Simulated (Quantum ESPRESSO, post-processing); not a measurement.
# 2H-MoSe2, layer by layer, part 8 of 8

Wanted: polarisability and band edges of 2H-MoSe2, layer by layer.

Quantum ESPRESSO 7.5; plane-wave DFT, PBE, GBRV ultrasoft pseudopotentials.

So far. Step 13 (Variable-cell relaxation, 2 layers):  The last row is no step: it is a fresh SCF in the final cell with a new plane-wave basis, +1 meV from the row before. Step 17 (Potential by pp.x, 2 layers): The slope in the vacuum is 0.100 eV/Å for an applied 0.10 V/Å, as it should be.

### 18. Band structure, 2 layers: no field

Input file n2.f0.bands.in:

```
&control
  prefix = 'n2.f0.bands'
  outdir = './out'
  pseudo_dir = './pseudo'
  calculation = 'bands'
  tefield = .true.
  dipfield = .true.
/
&system
  ibrav = 0
  nat = 6
  ntyp = 2
  ecutwfc = 40
  ecutrho = 200
  occupations = 'smearing'
  smearing = 'fd'
  degauss = 0.004
  edir = 3
  emaxpos = 0.97
  eopreg = 0.04
  eamp = 0.0
  nbnd = 30
/
&electrons
  conv_thr = 1e-07
  mixing_beta = 0.4
  electron_maxstep = 120
  mixing_mode = 'local-TF'
/
ATOMIC_SPECIES
  Se  78.9710  se_pbe_v1.uspp.F.UPF
  Mo  95.9500  mo_pbe_v1.uspp.F.UPF
CELL_PARAMETERS angstrom
  3.28186185400000 0.00000000000000 0.00000000000000
  -1.64093092700000 2.84217573700000 0.00000000000000
  0.00000000000000 0.00000000000000 27.36212734700000
ATOMIC_POSITIONS crystal
  Se  0.333333333300 0.666666666700 0.321287915400
  Mo  0.000000000000 0.000000000000 0.382465985500
  Se  0.333333333300 0.666666666700 0.443649983700
  Se  0.000000000000 0.000000000000 0.556350016300
  Mo  0.333333333300 0.666666666700 0.617534014500
  Se  0.000000000000 0.000000000000 0.678712084600
K_POINTS crystal_b
4
  0.0000000000 0.0000000000 0.0000000000 12
  0.5000000000 0.0000000000 0.0000000000 12
  0.3333333333 0.3333333333 0.0000000000 12
  0.0000000000 0.0000000000 0.0000000000 1
```

On the command line:

```bash
> cp -r out/n2.f0.save out/n2.f0.bands.save
> cp out/n2.f0.xml out/n2.f0.bands.xml
> OMP_NUM_THREADS=1 mpirun -n 4 pw.x -nk 4 -in n2.f0.bands.in > n2.f0.bands.out
```

Output:

```text
[banner, memory and clock lines left out]
Program PWSCF v.7.5 starts

          URL

     Presently no symmetry can be used with electric field

     Atomic positions and unit cell read from directory:
     ./out/n2.f0.bands.save/

     G-vector sticks info

     bravais-lattice index     =            0
     lattice parameter (alat)  =       6.2018  a.u.
     unit-cell volume          =    1722.3352 (a.u.)^3
     number of atoms/cell      =            6
     number of atomic types    =            2
     number of electrons       =        52.00
     number of Kohn-Sham states=           30
     kinetic-energy cutoff     =      40.0000  Ry
     charge density cutoff     =     200.0000  Ry
     Exchange-correlation= SLA  PW   PBE  PBE
                           (   1   4   3   4   0   0   0)

     celldm(1)=   6.201820  celldm(2)=   0.000000  celldm(3)=   0.000000
     celldm(4)=   0.000000  celldm(5)=   0.000000  celldm(6)=   0.000000

     crystal axes: (cart. coord. in units of alat)
               a(1) = (   1.000000   0.000000   0.000000 )
               a(2) = (  -0.500000   0.866025   0.000000 )
               a(3) = (   0.000000   0.000000   8.337379 )

     reciprocal axes: (cart. coord. in units 2 pi/alat)
               b(1) = (  1.000000  0.577350 -0.000000 )
               b(2) = (  0.000000  1.154701  0.000000 )
               b(3) = (  0.000000 -0.000000  0.119942 )

     PseudoPot. # 1 for Se read from file:
     ./pseudo/se_pbe_v1.uspp.F.UPF
     Pseudo is Ultrasoft + core correction, Zval =  6.0
     Generated by new atomic code, or converted to UPF format
     Using radial grid of  877 points,  6 beta functions with:
                l(1) =   0
                l(2) =   0
                l(3) =   1
                l(4) =   1
                l(5) =   2
                l(6) =   2
     Q(r) pseudized with  8 coefficients,  rinner =    1.300   1.300   1.300
                                                       1.300   1.300

     PseudoPot. # 2 for Mo read from file:
     ./pseudo/mo_pbe_v1.uspp.F.UPF
     Pseudo is Ultrasoft + core correction, Zval = 14.0
     Generated by new atomic code, or converted to UPF format
     Using radial grid of  889 points,  6 beta functions with:
                l(1) =   0
                l(2) =   0
                l(3) =   1
                l(4) =   1
                l(5) =   2
                l(6) =   2
     Q(r) pseudized with  6 coefficients,  rinner =    1.000   1.000   1.000
                                                       1.000   1.000

     atomic species   valence    mass     pseudopotential
     Se                6.00    78.97100     Se( 1.00)
     Mo               14.00    95.95000     Mo( 1.00)

     No symmetry found

   Cartesian axes

     site n.     atom                  positions (alat units)
         1        Se     tau(   1) = (  -0.0000000   0.5773503   2.6786992  )
         2        Mo     tau(   2) = (   0.0000000   0.0000000   3.1887640  )
         3        Se     tau(   3) = (  -0.0000000   0.5773503   3.6988782  )
         4        Se     tau(   4) = (   0.0000000   0.0000000   4.6385012  )
         5        Mo     tau(   5) = (  -0.0000000   0.5773503   5.1486154  )
         6        Se     tau(   6) = (   0.0000000   0.0000000   5.6586801  )

     number of k points=    37  Fermi-Dirac smearing, width (Ry)=  0.0040
                       cart. coord. in units 2pi/alat
        k(    1) = (   0.0000000   0.0000000   0.0000000), wk =   0.0540541
        k(    2) = (   0.0416667   0.0240563   0.0000000), wk =   0.0540541
        k(    3) = (   0.0833333   0.0481125   0.0000000), wk =   0.0540541
        k(    4) = (   0.1250000   0.0721688   0.0000000), wk =   0.0540541
        k(    5) = (   0.1666667   0.0962250   0.0000000), wk =   0.0540541
        k(    6) = (   0.2083333   0.1202813   0.0000000), wk =   0.0540541
        k(    7) = (   0.2500000   0.1443376   0.0000000), wk =   0.0540541
        k(    8) = (   0.2916667   0.1683938   0.0000000), wk =   0.0540541
        k(    9) = (   0.3333333   0.1924501   0.0000000), wk =   0.0540541
        k(   10) = (   0.3750000   0.2165064   0.0000000), wk =   0.0540541
        k(   11) = (   0.4166667   0.2405626   0.0000000), wk =   0.0540541
        k(   12) = (   0.4583333   0.2646189   0.0000000), wk =   0.0540541
        k(   13) = (   0.5000000   0.2886751   0.0000000), wk =   0.0540541
        k(   14) = (   0.4861111   0.3127314   0.0000000), wk =   0.0540541
        k(   15) = (   0.4722222   0.3367877   0.0000000), wk =   0.0540541
        k(   16) = (   0.4583333   0.3608439   0.0000000), wk =   0.0540541
        k(   17) = (   0.4444444   0.3849002   0.0000000), wk =   0.0540541
        k(   18) = (   0.4305556   0.4089564   0.0000000), wk =   0.0540541
        k(   19) = (   0.4166667   0.4330127   0.0000000), wk =   0.0540541
        k(   20) = (   0.4027778   0.4570690   0.0000000), wk =   0.0540541
        k(   21) = (   0.3888889   0.4811252   0.0000000), wk =   0.0540541
        k(   22) = (   0.3750000   0.5051815   0.0000000), wk =   0.0540541
        k(   23) = (   0.3611111   0.5292377   0.0000000), wk =   0.0540541
        k(   24) = (   0.3472222   0.5532940   0.0000000), wk =   0.0540541
        k(   25) = (   0.3333333   0.5773503   0.0000000), wk =   0.0540541
        k(   26) = (   0.3055556   0.5292377   0.0000000), wk =   0.0540541
        k(   27) = (   0.2777778   0.4811252   0.0000000), wk =   0.0540541
        k(   28) = (   0.2500000   0.4330127   0.0000000), wk =   0.0540541
        k(   29) = (   0.2222222   0.3849002   0.0000000), wk =   0.0540541
        k(   30) = (   0.1944444   0.3367877   0.0000000), wk =   0.0540541
        k(   31) = (   0.1666667   0.2886751   0.0000000), wk =   0.0540541
        k(   32) = (   0.1388889   0.2405626   0.0000000), wk =   0.0540541
        k(   33) = (   0.1111111   0.1924501   0.0000000), wk =   0.0540541
        k(   34) = (   0.0833333   0.1443376   0.0000000), wk =   0.0540541
        k(   35) = (   0.0555556   0.0962250   0.0000000), wk =   0.0540541
        k(   36) = (   0.0277778   0.0481125   0.0000000), wk =   0.0540541
        k(   37) = (   0.0000000   0.0000000   0.0000000), wk =   0.0540541

     Dense  grid:    81881 G-vectors     FFT dimensions: (  27,  27, 240)

     Smooth grid:    58949 G-vectors     FFT dimensions: (  25,  25, 216)

     The potential is recalculated from file :
     ./out/n2.f0.bands.save/charge-density

     negative rho (up, down):  3.118E-03 0.000E+00

     Adding external electric field

     Computed dipole along edir(3) :
        Dipole               -0.0001 Ry au,         -0.0002 Debye
        Dipole field         -0.0000 Ry au,

[...]
1.4888   1.5945   4.0422   4.0568   4.3629   4.5466

          k = 0.4722 0.3368 0.0000 (  7376 PWs)   bands (ev):

   -58.7292 -58.7288 -32.9852 -32.9848 -32.8568 -32.8564 -32.7862 -32.7858
   -10.4276 -10.3494 -10.2458 -10.1987  -3.7332  -3.5579  -2.8886  -2.7823
    -1.9460  -1.6023  -0.7425  -0.7339   0.0104   0.1948   0.9261   1.0326
     1.5824   1.6796   4.0498   4.0641   4.3743   4.5641

          k = 0.4583 0.3608 0.0000 (  7372 PWs)   bands (ev):

   -58.7290 -58.7285 -32.9821 -32.9817 -32.8563 -32.8559 -32.7924 -32.7920
   -10.4087 -10.3324 -10.2327 -10.1874  -3.6792  -3.5063  -2.8830  -2.7972
    -1.9308  -1.5918  -0.8088  -0.7722   0.0070   0.2192   0.6535   0.7791
     1.6467   1.7450   4.0364   4.0853   4.4022   4.5935

          k = 0.4444 0.3849 0.0000 (  7366 PWs)   bands (ev):

   -58.7287 -58.7282 -32.9778 -32.9773 -32.8556 -32.8552 -32.8009 -32.8005
   -10.3833 -10.3097 -10.2152 -10.1724  -3.6044  -3.4352  -2.8780  -2.8191
    -1.9115  -1.5792  -0.8905  -0.8055  -0.0040   0.2335   0.3522   0.4952
     1.6921   1.7948   4.0144   4.0880   4.4572   4.6353

          k = 0.4306 0.4090 0.0000 (  7380 PWs)   bands (ev):

   -58.7283 -58.7279 -32.9723 -32.9719 -32.8548 -32.8544 -32.8112 -32.8108
   -10.3525 -10.2826 -10.1941 -10.1546  -3.5098  -3.3459  -2.8760  -2.8484
    -1.8896  -1.5665  -0.9666  -0.8384  -0.0560   0.0678   0.1503   0.2741
     1.7287   1.8366   3.9815   4.0628   4.5407   4.6892

          k = 0.4167 0.4330 0.0000 (  7356 PWs)   bands (ev):

   -58.7279 -58.7275 -32.9658 -32.9654 -32.8539 -32.8535 -32.8230 -32.8226
   -10.3175 -10.2524 -10.1705 -10.1351  -3.3970  -3.2399  -2.8842  -2.8797
    -1.8665  -1.5561  -1.0286  -0.8716  -0.3207  -0.1519  -0.0116   0.2465
     1.7649   1.8768   3.9364   4.0127   4.6362   4.7541

          k = 0.4028 0.4571 0.0000 (  7346 PWs)   bands (ev):

   -58.7275 -58.7271 -32.9584 -32.9580 -32.8530 -32.8526 -32.8359 -32.8355
   -10.2802 -10.2210 -10.1456 -10.1152  -3.2684  -3.1196  -2.9239  -2.8908
    -1.8432  -1.5517  -1.0729  -0.9250  -0.6071  -0.4641  -0.0417   0.2172
     1.8060   1.9201   3.8799   3.9447   4.6565   4.8271

          k = 0.3889 0.4811 0.0000 (  7332 PWs)   bands (ev):

   -58.7271 -58.7267 -32.9502 -32.9498 -32.8521 -32.8517 -32.8494 -32.8490
   -10.2423 -10.1906 -10.1210 -10.0963  -3.1323  -2.9886  -2.9583  -2.9091
    -1.8213  -1.5628  -1.1076  -1.0752  -0.7719  -0.7491  -0.0698   0.1735
     1.8537   1.9682   3.8151   3.8661   4.5447   4.9016

          k = 0.3750 0.5052 0.0000 (  7322 PWs)   bands (ev):

   -58.7268 -58.7264 -32.9415 -32.9410 -32.8629 -32.8625 -32.8513 -32.8509
   -10.2062 -10.1638 -10.0984 -10.0798  -3.0531  -2.9339  -2.9223  -2.8502
    -1.8057  -1.6215  -1.2780  -1.1835  -0.9388  -0.8200  -0.0929   0.1176
     1.9062   2.0199   3.7479   3.7853   4.4414   4.9401

          k = 0.3611 0.5292 0.0000 (  7330 PWs)   bands (ev):

   -58.7265 -58.7261 -32.9327 -32.9323 -32.8755 -32.8751 -32.8507 -32.8503
   -10.1744 -10.1434 -10.0795 -10.0672  -3.0705  -2.9577  -2.7786  -2.7175
    -1.8108  -1.7758  -1.3867  -1.3332  -0.9751  -0.8445  -0.1039   0.0544
     1.9571   2.0697   3.6872   3.7122   4.3692   4.9047

          k = 0.3472 0.5533 0.0000 (  7322 PWs)   bands (ev):

   -58.7263 -58.7259 -32.9250 -32.9246 -32.8856 -32.8852 -32.8502 -32.8498
   -10.1495 -10.1327 -10.0659 -10.0598  -3.0923  -2.9765  -2.6339  -2.6093
    -1.9590  -1.8512  -1.4306  -1.4236  -0.9509  -0.8725  -0.0952  -0.0089
     1.9959   2.1080   3.6449   3.6581   4.3285   4.8769

          k = 0.3333 0.5774 0.0000 (  7344 PWs)   bands (ev):

   -58.7262 -58.7258 -32.9216 -32.9212 -32.8900 -32.8896 -32.8501 -32.8497
   -10.1346 -10.1344 -10.0593 -10.0589  -3.1009  -2.9841  -2.5642  -2.5638
    -2.0474  -1.8833  -1.4432  -1.4431  -0.9105  -0.9104  -0.0627  -0.0624
     2.0111   2.1232   3.6333   3.6337   4.3160   4.8684

          k = 0.3056 0.5292 0.0000 (  7334 PWs)   bands (ev):

   -58.7265 -58.7261 -32.9304 -32.9300 -32.8770 -32.8766 -32.8508 -32.8504
   -10.1840 -10.1476 -10.0839 -10.0684  -3.0598  -2.9446  -2.7452  -2.6911
    -1.7831  -1.7499  -1.4858  -1.3363  -1.0062  -0.8393  -0.0934   0.0707
     1.9455   2.0554   3.6820   3.7276   4.3530   4.8870

          k = 0.2778 0.4811 0.0000 (  7328 PWs)   bands (ev):

   -58.7276 -58.7271 -32.9389 -32.9385 -32.8550 -32.8546 -32.8532 -32.8527
   -10.3021 -10.2332 -10.1515 -10.1109  -2.9802  -2.8644  -2.8478  -2.8050
    -1.5807  -1.5565  -1.3543  -1.1076  -1.0838  -0.8140   0.0278   0.2650
     1.7861   1.8854   3.7765   3.9287   4.4193   4.7848

          k = 0.2500 0.4330 0.0000 (  7330 PWs)   bands (ev):

   -58.7294 -58.7289 -32.9382 -32.9378 -32.8573 -32.8569 -32.8320 -32.8316
   -10.4890 -10.3926 -10.2613 -10.1899  -3.0038  -2.8765  -2.6413  -2.5639
    -1.6402  -1.5159  -1.2166  -0.9267  -0.8281  -0.6639   0.2631   0.4831
     1.6166   1.6961   3.7508   4.1085   4.4326   4.5703

          k = 0.2222 0.3849 0.0000 (  7356 PWs)   bands (ev):

   -58.7319 -58.7315 -32.9268 -32.9264 -32.8631 -32.8627 -32.8097 -32.8093
   -10.7326 -10.6136 -10.4045 -10.3016  -2.9378  -2.7735  -2.3014  -2.2195
    -1.7218  -1.5296  -1.2540  -0.8965  -0.3755  -0.3152   0.5438   0.6947
     1.4882   1.5448   3.5819   4.0783   4.3776   4.4058

          k = 0.1944 0.3368 0.0000 (  7358 PWs)   bands (ev):

   -58.7351 -58.7347 -32.9053 -32.9049 -32.8705 -32.8701 -32.7890 -32.7886
   -11.0119 -10.8752 -10.5681 -10.4357  -2.8341  -2.5729  -1.9528  -1.8250
    -1.7199  -1.5646  -1.2189  -0.8369   0.0400   0.0414   0.8228   0.8750
     1.3962   1.4348   3.4430   3.9150   4.3006   4.3883

          k = 0.1667 0.2887 0.0000 (  7374 PWs)   bands (ev):

   -58.7388 -58.7383 -32.8788 -32.8784 -32.8756 -32.8752 -32.7706 -32.7702
   -11.3028 -11.1531 -10.7385 -10.5797  -2.8308  -2.3864  -1.7640  -1.6940
    -1.4714  -1.2587  -0.9966  -0.6918   0.3432   0.3549   1.0050   1.0681
     1.3263   1.3563   3.4511   3.8861   4.2545   4.3076

          k = 0.1389 0.2406 0.0000 (  7350 PWs)   bands (ev):

   -58.7426 -58.7422 -32.8876 -32.8872 -32.8406 -32.8402 -32.7547 -32.7543
   -11.5832 -11.4245 -10.9029 -10.7217  -2.9850  -2.4164  -1.4914  -1.4805
    -1.2526  -0.8320  -0.5526  -0.4055   0.4729   0.4798   1.0724   1.2456
     1.3406   1.4058   3.6082   3.9909   4.2383   4.3144

          k = 0.1111 0.1925 0.0000 (  7353 PWs)   bands (ev):

   -58.7463 -58.7459 -32.8961 -32.8957 -32.8042 -32.8038 -32.7417 -32.7413
   -11.8350 -11.6705 -11.0509 -10.8512  -3.2108  -2.6077  -1.1203  -1.1134
    -1.0388  -0.4845  -0.0545   0.0159   0.3899   0.4037   1.0827   1.3304
     1.4476   1.6494   3.8773   4.1526   4.2592   4.4960

          k = 0.0833 0.1443 0.0000 (  7339 PWs)   bands (ev):

   -58.7496 -58.7491 -32.9036 -32.9032 -32.7702 -32.7698 -32.7315 -32.7311
   -12.0443 -11.8762 -11.1741 -10.9601  -3.4335  -2.8204  -0.8524  -0.7195
    -0.6956  -0.1558   0.2304   0.2455   0.3903   0.4321   1.0589   1.3403
     1.5363   1.9288   4.2473   4.3757   4.3986   4.6532

          k = 0.0556 0.0962 0.0000 (  7379 PWs)   bands (ev):

   -58.7521 -58.7517 -32.9095 -32.9091 -32.7427 -32.7423 -32.7243 -32.7239
   -12.2008 -12.0307 -11.2663 -11.0422  -3.6137  -2.9976  -0.6537  -0.3668
    -0.3519   0.0910   0.1019   0.1820   0.7095   0.7420   1.0221   1.2659
     1.5696   2.1415   4.6391   4.6512   4.6861   4.7990

          k = 0.0278 0.0481 0.0000 (  7417 PWs)   bands (ev):

   -58.7538 -58.7534 -32.9133 -32.9129 -32.7247 -32.7243 -32.7200 -32.7195
   -12.2975 -12.1263 -11.3232 -11.0930  -3.7293  -3.1127  -0.5087  -0.1230
    -0.1125  -0.0028   0.0067   0.5107   0.8939   0.9215   0.9910   1.1099
     1.5694   2.2545   4.8692   4.8938   4.9964   5.0435

          k = 0.0000 0.0000 0.0000 (  7389 PWs)   bands (ev):

   -58.7543 -58.7539 -32.9146 -32.9142 -32.7185 -32.7185 -32.7181 -32.7181
   -12.3302 -12.1587 -11.3424 -11.1103  -3.7691  -3.1524  -0.4545  -0.0354
    -0.0354  -0.0263  -0.0263   0.7289   0.9524   0.9524   0.9788   0.9788
     1.5652   2.2865   4.9596   4.9596   5.0090   5.0090

     XML data file, pseudopotentials, collected wavefunctions

                                        0.00s GPU  (     907 calls)
```

Elapsed: 58 s, on 4 MPI ranks of Arm Neoverse V2, shared host; peak memory 0.41 GiB; 3.9 min of CPU time.

This step gave:

- dipole along the normal: -4.16e-5 e·Å
- valence top, on the run's zero: 2.286 eV
- conduction bottom, on the run's zero: 3.443 eV
- gap by band count: 1.157 eV

Band numbers count within the set of bands kept for display. The electronic bands at the labelled points (eV, zero at the highest filled level of the SCF mesh; v1 is the highest filled band, c1 the lowest empty one):

```tsv
point	v4	v3	v2	v1	c1	c2	c3	c4
Γ	-1.31	-1.31	-0.72	0.00	2.67	2.67	2.72	2.72
halfway	-1.54	-1.42	-1.08	-1.00	1.46	1.83	2.00	2.14
M	-0.98	-0.94	-0.90	-0.76	1.75	1.77	2.07	2.25
halfway	-2.30	-2.04	-0.52	-0.41	1.65	1.73	2.35	2.47
K	-2.35	-2.35	-0.28	-0.16	1.35	1.35	2.03	2.58
halfway	-1.28	-1.22	-0.96	-0.93	1.16	1.60	1.97	2.02
Γ	-1.31	-1.31	-0.72	0.00	2.67	2.67	2.72	2.72
```

Along this path the valence top lies at Γ and the conduction bottom between K and Γ.

### 19. Polarisability from the dipole between 0 and 0.1 V/A, 2 layers

This step gave:

| Property | Result |
| --- | --- |
| polarisability a cell | 8.377 Å³ |
| sheet polarisability 4πα/A | 11.29 Å |

The change of the potential energy, second field less first by z:

z (Å), change of the potential energy, second field less first (eV) and a bar from the least value:
```
        0     -0.401 #######
        1     -0.703 
        2     -0.603 ##
        3     -0.503 ####
        4     -0.403 #######
        5     -0.303 #########
        6     -0.204 ###########
        7     -0.113 #############
        8     -0.056 ##############
        9     -0.042 ##############
       10     -0.041 ##############
       11     -0.036 ###############
       12     -0.034 ###############
       13     -0.022 ###############
       14      0.012 ################
       15      0.032 ################
       16      0.035 ################
       17      0.038 ################
       18      0.042 ################
       19      0.049 ################
       20      0.087 #################
       21      0.171 ###################
       22      0.269 #####################
       23      0.369 #######################
       24      0.469 ##########################
       25      0.569 ############################
       26      0.669 ##############################
       27      0.095 #################
```

### 20. The series side by side

All levels:

```tsv
level	sheet polarisability (Å)	gap without a field (eV)	vacuum over the valence top of the mesh (eV)	CPU time (s)
1 layer	5.588	1.55	5.286	233.1
2 layers	11.29	1.157	5.081	1092
```

### 21. Worked from the printed numbers

From 1 to 2 layers, over the growth of the distance between the outermost mean planes: (11.286 − 5.588) Å / 6.432 Å = 0.886 = 1 − 1/ε, so ε = 8.8.

### 22. What came out

* 4πα/A of 1 layer: 5.59 Å
* gap along the path, 1 layer: 1.55 eV
* Kohn-Sham ionisation potential, 1 layer: 5.29 eV
* 4πα/A of 2 layers: 11.29 Å
* gap along the path, 2 layers: 1.16 eV
* Kohn-Sham ionisation potential, 2 layers: 5.08 eV

**Reading.** The sheet polarisability 4πα/A grows as 5.59 and 11.29 Å for 1 and 2 layers (PBE, GBRV ultrasoft). The last layer adds 6.43 Å between the outermost mean planes and 5.70 Å of 4πα/A; 1 − 1/ε = 0.886 gives ε = 8.8 along the normal for the stacked crystal at this spacing. The gap runs 1.55 and 1.16 eV. Relaxed under PBE-D3(BJ), the lattice constant goes from 3.284 to 3.282 Å. For one layer the induced dipoles at +0.1 and −0.1 V/Å differ in size by 0.1 %, which is SCF noise. With spin-orbit coupling (other, fully relativistic files) the single layer's gap along the path is 1.44 eV against 1.55 eV. The nearest atoms of neighbouring layers lie 3.62 Å apart. With 1 − 1/ε so near one, ε is touchy: 0.1 Å more spacing would give ε = 7.8. On the path the edges lie as follows: K to K for 1 and Γ to between K and Γ for 2 (valence top to conduction bottom, by number of layers). One stacking was chosen. The ions are clamped in the field. Semilocal gaps are too small and shrink less with thickness than quasiparticle gaps, which also feel the screening by neighbours.

[Logs are printed without paths, hosts, clocks, repeated set-up lines and the standing remarks that a program may print on its own settings, such as how far it seeks lower states.]

[Hosts, paths, dates, database ids (printed as entryN), source tags and the programs' standing remarks are cut or masked in the printed files.]

[Maps of the electrostatic potential energy from the unnamed code leave out the sawtooth potential of an applied field or a dipole correction, so their vacuum need not be flat; planar profiles and work functions include it.]
